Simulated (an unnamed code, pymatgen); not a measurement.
# Powder indexing, worked

A single-phase powder gives the lines below with neutrons of λ = 1.494 Å. It contains Lu, Ga, Ni and C.

The pattern is calculated, not measured: kinematic powder neutron diffraction, constant wavelength, bound coherent scattering lengths of natural elements, Lorentz factor 1/(sin² θ cos θ), nuclear scattering alone (pymatgen; isotropic B of 0.49 Å² (Lu), 0.64 Å² (Ga), 0.51 Å² (Ni) and 0.77 Å² (C)). Listed are lines of intensity 0.5 or more between 0° and 75°, the first 20.

```tsv
2θ (°)	I
9.171	15.4
18.402	11.1
26.463	17.6
27.755	18.2
31.033	16.6
35.312	16.8
36.560	76.1
37.301	2.6
40.104	45.0
45.294	9.3
45.496	11.7
47.124	26.4
50.800	71.7
51.739	2.2
52.303	100.0
53.955	2.8
54.486	5.6
57.330	8.1
58.180	7.5
58.870	17.8
```

Find the lattice, the cell and the symmetry.

The lines index on tetragonal axes, where 1/d² = (h² + k²)/a² + l²/c². Least squares over the listed lines gives 1/a² = 0.082429 and 1/c² = 0.011455 Å⁻².

```
2θ (°)  1/d² obs  hkl  1/d² calc
 9.171   0.01145  001    0.01145
18.402   0.04582  002    0.04582
26.463   0.09389  101    0.09388
27.755   0.10309  003    0.10309
31.033   0.12825  102    0.12825
35.312   0.16486  110    0.16486
36.560   0.17631  111    0.17631
37.301   0.18327  004    0.18327
40.104   0.21068  112    0.21068
45.294   0.26570  104    0.26570
45.496   0.26795  113    0.26795
47.124   0.28636  005    0.28636
50.800   0.32972  200    0.32972
51.739   0.34117  201    0.34117
52.303   0.34813  114    0.34813
53.955   0.36879  105    0.36879
54.486   0.37553  202    0.37554
57.330   0.41236  006    0.41236
58.180   0.42360  211    0.42360
58.870   0.43281  203    0.43281
```

Cell: a = 3.4830 Å, c = 9.3435 Å; volume 113.4 Å³.

In the true structure no condition holds for general hkl: the lattice is primitive. Further conditions: hk0: h+k=2n (conditions on zones mark glide planes, those on rows screw axes). Absences alone leave P4/n and P4/nmm; intensities must choose among them.

The lines alone don't give the cell's content. In the model, 2 formula units of LuGaNiC fill the cell, 14.2 Å³ a site, density 9.24 g/cm³.

Structure used (LuGaNiC, P4/nmm (no. 129, origin choice 1)):

```
site  atom    x    y       z
  2c    Lu  1/2    0  0.1249
  2c    Ga    0  1/2  0.3282
  2b    Ni  1/2  1/2     1/2
  2c     C  1/2    0  0.8781
```

A made-up structure: cell and coordinates come from a PBEsol relaxation of a made-up starting structure.

Measured cost of the runs behind these results (LuGaNiC), all on 4 threads of Arm Neoverse V2, shared host:

| program | run | level | atoms | k-mesh | cutoff | wall time |
| --- | --- | --- | --- | --- | --- | --- |
| pymatgen | neutron powder pattern | – | – | – | – | 1.1 s |
| unnamed code | cell relaxation | PBEsol, spin-polarised | 8 | 7×7×4 | 420 eV | 2.6 min |

[Logs are printed without paths, hosts, clocks, repeated set-up lines and the standing remarks that a program may print on its own settings, such as how far it seeks lower states.]

[A formula made up here can match a known compound.]
